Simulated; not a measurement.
# Vibrations at C_P in AlP (F-43m)

Which modes are local to C_P in AlP (F-43m), and how do they shift with mass?

Calculated with an electronic-structure code; plane-wave PAW DFT, LDA; finite-displacement force constants among the atoms nearest to a defect, the others at rest.

### Step 1. Set-up

The cell holds 250 atoms: 125 Al, 124 P and 1 C. Its edges and angles: a = 19.211 Å, b = 19.211 Å, c = 19.211 Å, α = 60.0°, β = 60.0°, γ = 60.0°. It derives from AlP (space group F-43m). Nearest the centre at fractional (0.250, 0.650, 0.450): C86 at 0.00 Å, Al85 at 1.98 Å, Al95 at 1.99 Å, Al135 at 1.99 Å, Al87 at 1.99 Å, P84 at 3.75 Å, P36 at 3.75 Å, P76 at 3.75 Å. The cell carries charge −1.

The cell's shortest repeat is 19.2 Å.

### Step 2. Vibrational modes, charge −1

Forces under small displacements give the force constants. A mode that lives on the defect needs only the atoms around it, at up to six displacements each.

The 5 atoms nearest to the defect's light atom are displaced in turn, the others stay at rest.

Input file phon.qm1/input.yaml:

```yaml
crystal:
  lattice:
    - [0.0, 13.58437293, 13.58437293]
    - [13.58437293, 0.0, 13.58437293]
    - [13.58437293, 13.58437293, 0.0]
  atoms:
    - { symbol: Al, position: [0.00023664354, -9.545252e-05, 0.00019661209] }
    - { symbol: P, position: [0.05010823004, 0.04993753839, 0.05029430656] }
[... 25 atom lines left out ...]
    - { symbol: P, position: [0.05062165725, 0.45060355093, 0.64955737429] }
[... 7 atom lines left out ...]
    - { symbol: P, position: [0.05544945661, 0.64929036969, 0.44938158008] }
    - { symbol: Al, position: [0.00117837411, 0.60129503995, 0.59893377432] }
    - { symbol: P, position: [0.05544246856, 0.64929875725, 0.6462163669] }
[... 5 atom lines left out ...]
    - { symbol: P, position: [0.05062489093, 0.84946636707, 0.25068968164] }
    - { symbol: Al, position: [0.00118311678, 0.79883981329, 0.40138246704] }
    - { symbol: P, position: [0.05544357229, 0.84612495695, 0.44938699234] }
    - { symbol: Al, position: [0.00117334455, 0.7988467792, 0.59893792987] }
    - { symbol: P, position: [0.05062424378, 0.84946875291, 0.64955601509] }
[... 27 atom lines left out ...]
    - { symbol: P, position: [0.24931629127, 0.45541762484, 0.44938837661] }
    - { symbol: Al, position: [0.20131299551, 0.40115478786, 0.59893869888] }
    - { symbol: P, position: [0.24931349192, 0.45542528849, 0.64621791334] }
[... 5 atom lines left out ...]
    - { symbol: P, position: [0.24931886513, 0.64928912261, 0.25551290047] }
    - { symbol: Al, position: [0.20788322563, 0.60785055933, 0.40794107454] }
    - { symbol: C, position: [0.25006142155, 0.65003029013, 0.4501236637] }
    - { symbol: Al, position: [0.20787258852, 0.60785516214, 0.57666391414] }
    - { symbol: P, position: [0.24931972732, 0.64928933911, 0.6462139563] }
[... 4 atom lines left out ...]
    - { symbol: Al, position: [0.20131730047, 0.79884027542, 0.20124391913] }
    - { symbol: P, position: [0.24931307624, 0.84612422565, 0.25551731522] }
    - { symbol: Al, position: [0.2078750726, 0.77657105128, 0.40794867656] }
    - { symbol: P, position: [0.24931766576, 0.84612373312, 0.44938467717] }
    - { symbol: Al, position: [0.20131510872, 0.79883882884, 0.5989366454] }
[... 26 atom lines left out ...]
    - { symbol: P, position: [0.44949165699, 0.4505994017, 0.25069377008] }
    - { symbol: Al, position: [0.39886634228, 0.40115302104, 0.40138560117] }
    - { symbol: P, position: [0.44615358827, 0.45541730243, 0.44938486939] }
    - { symbol: Al, position: [0.39886580445, 0.40115435484, 0.5989366042] }
    - { symbol: P, position: [0.44949173191, 0.45059869148, 0.64955728017] }
[... 4 atom lines left out ...]
    - { symbol: Al, position: [0.39887052123, 0.60129169249, 0.20124342466] }
    - { symbol: P, position: [0.44615170174, 0.64929269578, 0.25551311509] }
    - { symbol: Al, position: [0.37660057449, 0.60784916496, 0.40794375511] }
    - { symbol: P, position: [0.44615339958, 0.64929048483, 0.44938058957] }
    - { symbol: Al, position: [0.39886946309, 0.60128939033, 0.59893226126] }
[... 5 atom lines left out ...]
    - { symbol: Al, position: [0.39886502934, 0.79884540249, 0.20124632043] }
    - { symbol: P, position: [0.44949287352, 0.84946679712, 0.25069088535] }
    - { symbol: Al, position: [0.3988675063, 0.79884248573, 0.40138396075] }
[... 104 atom lines left out ...]
    - { symbol: P, position: [0.85023394826, 0.84989934596, 0.85002960575] }
  host:
    repeats: [5, 5, 5]
    atoms:
      - { symbol: Al, position: [0.0, 0.0, 0.0] }
      - { symbol: P, position: [0.25, 0.25, 0.25] }
total_charge: -1
basis:
  ecutwfc: 420
  xc_grid: 2
hamiltonian:
  xc: lda
kpoints:
  mp_grid: { grid: [1, 1, 1] }
scf:
  occupations: { method: fermi_dirac, width: 0.01 }
  max_iter: 100
output: {}
checkpoint:
  read: "../qm1.relax_smeared.run"
  write: "../phon.qm1.run"
  compress: false
  write_wavefunctions: false
  write_every: 100000
phonons:
  supercell: [1, 1, 1]
  displaced_sites: [84, 85, 86, 94, 134]
```

Command:

```bash
$ dft run input.yaml --threads 8 --pin off --max-ram 18841MiB --backend cpu --events-out ev --progress --plain --runs-dir out
```

Numbers of over 12 decimals in the logs are rounded to 6 here.

Log:

```text
[... repeated set-up lines and file paths are left out, and long positions are rounded to six places ...]
Warning: the atoms were moved onto the symmetric positions of the space group found under crystal.symmetry.tolerance 1.0e-5 (fractional; [...]
Warning: at least one further symmetry operation maps every atom of the structure, as the run holds it, onto an atom to within 1.10e-5 (fractional), and is not used: to satisfy it, and what else the atoms miss by up to 2.00e-5, twice [...]
Warning: checkpoint.read: the run can stay near the saved state's solution: 180 site(s) moved relative to the saved geometry (max |Δs| = 4.152e-6 fractional); [...]
Engine: dft, x86_64-unknown-linux-gnu
Pseudopotentials: kind: paw
Pseudopotential: Al, paw, valence charge 3, recommended cutoff 420 eV (normal), Al.paw
Pseudopotential: P, paw, valence charge 5, recommended cutoff 420 eV (normal), P.paw
Pseudopotential: C, paw, valence charge 4, recommended cutoff 420 eV (normal), C.paw
Functional definition: SPW92
  exchange = slater_x
  correlation = pw_c
Crystal: 250 atoms, lattice volume = 5013.590 Å³
Basis set: ecut = 420 eV, 98069 PW (Γ), exchange–correlation on 270×270×270 points (8 copies of the dense FFT grid, shifted against one another)
Bands: 750, of which v1, the nominal top of the filled ones, is band 500 counted from 1 (499 counted from 0)
Symmetry: 2 space group operations
k-points: 1
Non-local potential: Al, projectors of the file, l = 0: 2, l = 1: 2, l = 2: 1
Non-local potential: P, projectors of the file, l = 0: 2, l = 1: 2, l = 2: 2
Non-local potential: C, projectors of the file, l = 0: 2, l = 1: 2, l = 2: 1
PAW form: soft (Blöchl's): semilocal exchange-correlation on the pseudo side does not see the compensation charge
PAW frozen core: Al, regenerated for the run's functional, and the local potential with it (the file was generated under x = pbe(κ = 0.804, μ = 0.219515), c = pbe(β = 0.066725))
PAW frozen core: P, regenerated for the run's functional, and the local potential with it (the file was generated under x = pbe(κ = 0.804, μ = 0.219515), c = pbe(β = 0.066725))
PAW frozen core: C, regenerated for the run's functional, and the local potential with it (the file was generated under x = pbe(κ = 0.804, μ = 0.219515), c = pbe(β = 0.066725))
PAW one-centre angular grid: Al, 110 points (default); XC on 64 Gauss nodes
PAW one-centre angular grid: P, 110 points (default); XC on 64 Gauss nodes
PAW one-centre angular grid: C, 110 points (default); XC on 64 Gauss nodes
Initial density: read from a saved state, or passed on in memory by an earlier SCF of this step, an earlier step, the calling program or the single point that the run made first, carried with its atoms to this geometry
Initial wavefunctions: pseudopotential atomic-orbital guess
Functional: x = slater, c = lda
iter 1 solved again at ethr=1.37e-8 eV; its pass at ethr=3.10e-3 eV (dr2=1.37e-4 eV) is discarded
SCF iter   1: F=—  HF=-154510.887595 eV  |F-HF|=—  |Δ(HF+E_count)|=         —  Δρ=4.83e-7  dr2=1.71e-8  ethr=1.37e-8  ⟨swp⟩=16.0  Hψ=8275  notcnv=0
preconditioner: auto → Resta (q_TF=auto, 2.085 Å⁻¹)  ε∞=4.8  [insulator: Δε(μ)=1.641 eV  Ē_g=8.470 eV  σ=0.010 eV  W_gap=1.00  n_scr=748 (ndim 8)  ℏωp=16.6 eV  f_vac=0.000  D(μ)=0.00/eV (n_scr^D=0)  ε∞_Penn≈4.8]
SCF iter   2: F=—  HF=-154510.889839 eV  |F-HF|=—  |Δ(HF+E_count)|=   2.24e-3  Δρ=2.86e-7  dr2=6.29e-9  ethr=1.71e-12  ⟨swp⟩=4.0  Hψ=1918  notcnv=0
SCF iter   3: F=—  HF=-154510.889839 eV  |F-HF|=—  |Δ(HF+E_count)|=  5.53e-10  Δρ=1.29e-7  dr2=1.47e-9  ethr=1.00e-12  ⟨swp⟩=2.0  Hψ=579  notcnv=0
SCF iter   4: F=—  HF=-154510.889839 eV  |F-HF|=—  |Δ(HF+E_count)|=  2.91e-11  Δρ=4.21e-8  dr2=9.01e-11  ethr=1.00e-12  ⟨swp⟩=1.0  Hψ=506  notcnv=0
SCF iter   5: F=-154510.889839 eV  HF=-154510.889839 eV  |F-HF|=0.00e0  |Δ(HF+E_count)|=  5.82e-11  Δρ=2.36e-8  dr2=3.08e-11  ethr=1.00e-12  ⟨swp⟩=26.0  Hψ=6187  notcnv=0
[...]
SCF 6 converged in 8 iterations: F = -154510.889790 eV  dr2 = 6.02e-13
[...]
SCF 7 converged in 5 iterations: F = -154510.889789 eV  dr2 = 1.96e-13
[...]
SCF 8 converged in 8 iterations: F = -154510.889788 eV  dr2 = 5.85e-13
[...]
SCF 9 converged in 5 iterations: F = -154510.889790 eV  dr2 = 1.89e-13
[...]
SCF 10 converged in 8 iterations: F = -154510.889803 eV  dr2 = 7.35e-13
[...]
SCF 11 converged in 3 iterations: F = -154510.889807 eV  dr2 = 1.73e-12
[...]
SCF 12 converged in 8 iterations: F = -154510.889807 eV  dr2 = 1.34e-12
[...]
SCF 13 converged in 3 iterations: F = -154510.889803 eV  dr2 = 1.75e-12
[...]
SCF 14 converged in 8 iterations: F = -154510.889806 eV  dr2 = 1.21e-12
[...]
SCF 15 converged in 3 iterations: F = -154510.889804 eV  dr2 = 1.71e-12
[...]
SCF 16 converged in 8 iterations: F = -154510.889807 eV  dr2 = 1.30e-12
[...]
SCF 17 converged in 3 iterations: F = -154510.889803 eV  dr2 = 1.75e-12
[...]
SCF 18 converged in 8 iterations: F = -154510.889804 eV  dr2 = 2.67e-12
[...]
SCF 19 converged in 3 iterations: F = -154510.889806 eV  dr2 = 1.88e-12
SCF converged after 5 iterations
Free energy (F): -154510.889839 eV
Harris-Foulkes:  -154510.889839 eV  (|F-HF|=0.00e0)
Internal energy: -154510.889839 eV  (E = F + TS)
E sigma→0 (E₀):  -154510.889839 eV
Fermi energy:    5.832184 eV
--- Per-component energies (eV) ---
  E_band       = 515.038521
  E_kinetic    = 11848.577276
  E_local      = -10479.670529  (includes V_loc(G=0)·N_el)
  E_nonlocal   = 5830.469802
  E_hartree    = 3108.905484
  E_xc         = -12608.672612
  E_vxc        = -11342.203585  (∫ρ·V_xc dr)
  E_paw        = -122500.319463  (= ΣΔE_a)
  E_vpaw       = -1559.945683  (= ΣTr[D̂ρ^β])
  E_aug_tail   = -0.000076  (compensation charges beyond the density's cutoff)
  E_ewald      = -29731.758706
  E_core_change = 21.578984  (= ΣΔE_core)
  E_smearing   = -0.000000  (= −TS)
  E_closure    = -0.000000  (closes the sum)
  E_deformation_potential = -12.261832  (in the stress; not in F)
  Σ components = -154510.889839   (vs F -154510.889839, Δ=0.00e0)
--- Forces (eV/Å), atoms counted from 1 ---
  atom   1  Al    -0.00010174     0.00014539     0.00009694
  atom   2  P     -0.00000389    -0.00007107     0.00001077
  [... 33 atoms left out ...]
  atom  36  P     -0.00062948     0.00104176     0.00104176
  [... 39 atoms left out ...]
  atom  76  P      0.00063878    -0.00081997     0.00076455
  [... 7 atoms left out ...]
  atom  84  P      0.00063878     0.00076455    -0.00081997
  atom  85  Al    -0.00051104    -0.00088570    -0.00088570
  atom  86  C      0.00025909    -0.00038001    -0.00038001
  atom  87  Al     0.00047615     0.00094773    -0.00054566
  [... 6 atoms left out ...]
  atom  94  P      0.00044536     0.00064957    -0.00058086
  atom  95  Al     0.00047615    -0.00054566     0.00094773
  [... 38 atoms left out ...]
  atom 134  P      0.00076312     0.00065747    -0.00077341
  atom 135  Al    -0.00069303     0.00087593     0.00087593
  [... 115 atoms left out ...]
  max |Σ_I F_I| component: 2.57e-7 eV/Å
--- Band table (eV) ---
  k-point 0: bands = ["-6.5879", "-6.1681", "-6.1523", "-6.1523", [... 742 left out ...] "10.3394", "10.3470", "10.3517", "10.3517"]
--- Phonons: 18 displaced members + reference (amplitude 0.0025 Å, Σ member SCF iterations 103) ---
  symmetry images taken by strict's conditions (phonons.symmetry_images: auto; settled by no image being taken that strict refuses)
  force constants formed among 5 of 250 sites (Al 84, C 85, Al 86, Al 94, Al 134); the other 245 at rest. The modes move the named sites alone.
  the frequencies, the zero-point energy and the sums are of the block with the acoustic sum rule laid on its rows. Row sums over every site: 6.2e-5 eV/Å² at the most
  transpose residual: 5.9e-5 eV/Å²
  largest component of a force at the reference: 9.5e-4 eV/Å on a named site, 1.1e-3 eV/Å on a site at rest
  frequencies among the named sites at Γ of the cell (cm⁻¹): 237.27 237.28 237.28 287.23 287.24 287.24 321.48 321.48 327.30 327.30 327.30 425.06 654.66 654.67 654.71
  unstable modes among the named sites: 0
  frequencies as built, with no sum rule (cm⁻¹): 237.28 237.28 237.28 287.23 287.24 287.24 321.48 321.48 327.29 327.30 327.30 425.06 654.66 654.67 654.71
  zero-point energy: 0.346381 eV/cell   skipped modes (ω ≤ 0): 0
  not written: the harmonic force-constant file, the file of eigenvectors (these modes' are written with the force constants), the density of states and the dispersion, which are of every site
```

It took 8.4 min on 8 threads of Intel Xeon 6975P-C (Granite Rapids), shared host; peak memory 8.5 GiB.

Frequencies (cm⁻¹): 237, 237, 237, 287, 287, 287, 321, 321, 327, 327, 327, 425, 655, 655, 655.

The highest modes, neighbours within 0.3 cm⁻¹ together, with the atoms that hold the largest share of the mass-weighted motion:

```csv
mode (cm⁻¹),modes,mostly on,share
655,3,C86,0.82
425,1,4 Al atoms,1.00
327,3,4 Al atoms,0.98
321,2,4 Al atoms,1.00
287,3,4 Al atoms,1.00
```

Displacements in the mode at 655 cm⁻¹ (one member of the set), the longest set to 1:

```csv
atom,x,y,z
C86,0.79,-0.43,-0.43
Al135,-0.16,0.14,0.14
Al95,-0.09,0.08,-0.04
Al87,-0.09,-0.04,0.08
Al85,-0.03,0.03,0.03
```

The same force constants with one atom's mass changed (harmonic; one of equivalent atoms and modes; a selection: the three modes with most weight on each atom were tried, and rows pass where the shift fits the atom's share).

```csv
atom,mass (u),new mass (u),mode (cm⁻¹),with the new mass (cm⁻¹),old over new
C86,12.011,13.003,655,634,1.033
C86,12.011,14.003,655,616,1.064
```

### Step 3. Outcome

```yaml
atoms_displaced: 5
highest_modes: 655 (3 modes), 425, 327 (3 modes), 321 (2 modes) cm⁻¹
highest_mode_lies_on: C86, share 0.82
```

What this shows: The highest mode among the displaced atoms lies at 655 cm⁻¹, with a share of 0.82 on C86. More than 3 % above the host's highest zone-centre mode (494 cm⁻¹, from a linear-response run of the host's unit cell, which may be at another functional or a lower cutoff, so it is good to some per cent) lie 655 cm⁻¹ (3 modes, C86). A mode above the host's spectrum can't spread into the crystal, and holding atoms can only lower the highest mode, so that one is local unless the host has higher modes off the zone centre. In the relaxed cell the nearest neighbours of C86 are Al135 at 1.98 Å, Al87 at 1.98 Å and Al85 at 1.98 Å. Limits: harmonic modes at zero temperature, the far atoms held, one cell of 250 atoms sampled at the zone centre, and LDA's own bond lengths, which move frequencies by a few per cent.

[Logs are printed without paths, hosts, clocks, repeated set-up lines and the standing remarks that a program may print on its own settings, such as how far it seeks lower states.]

[Hosts, paths, dates, database ids (printed as entryN), source tags and the programs' standing remarks are cut or masked in the printed files.]

[For some hosts the program warned that the k-mesh of the response run may be too coarse for force constants and the static dielectric constant; such warnings are not shown here.]
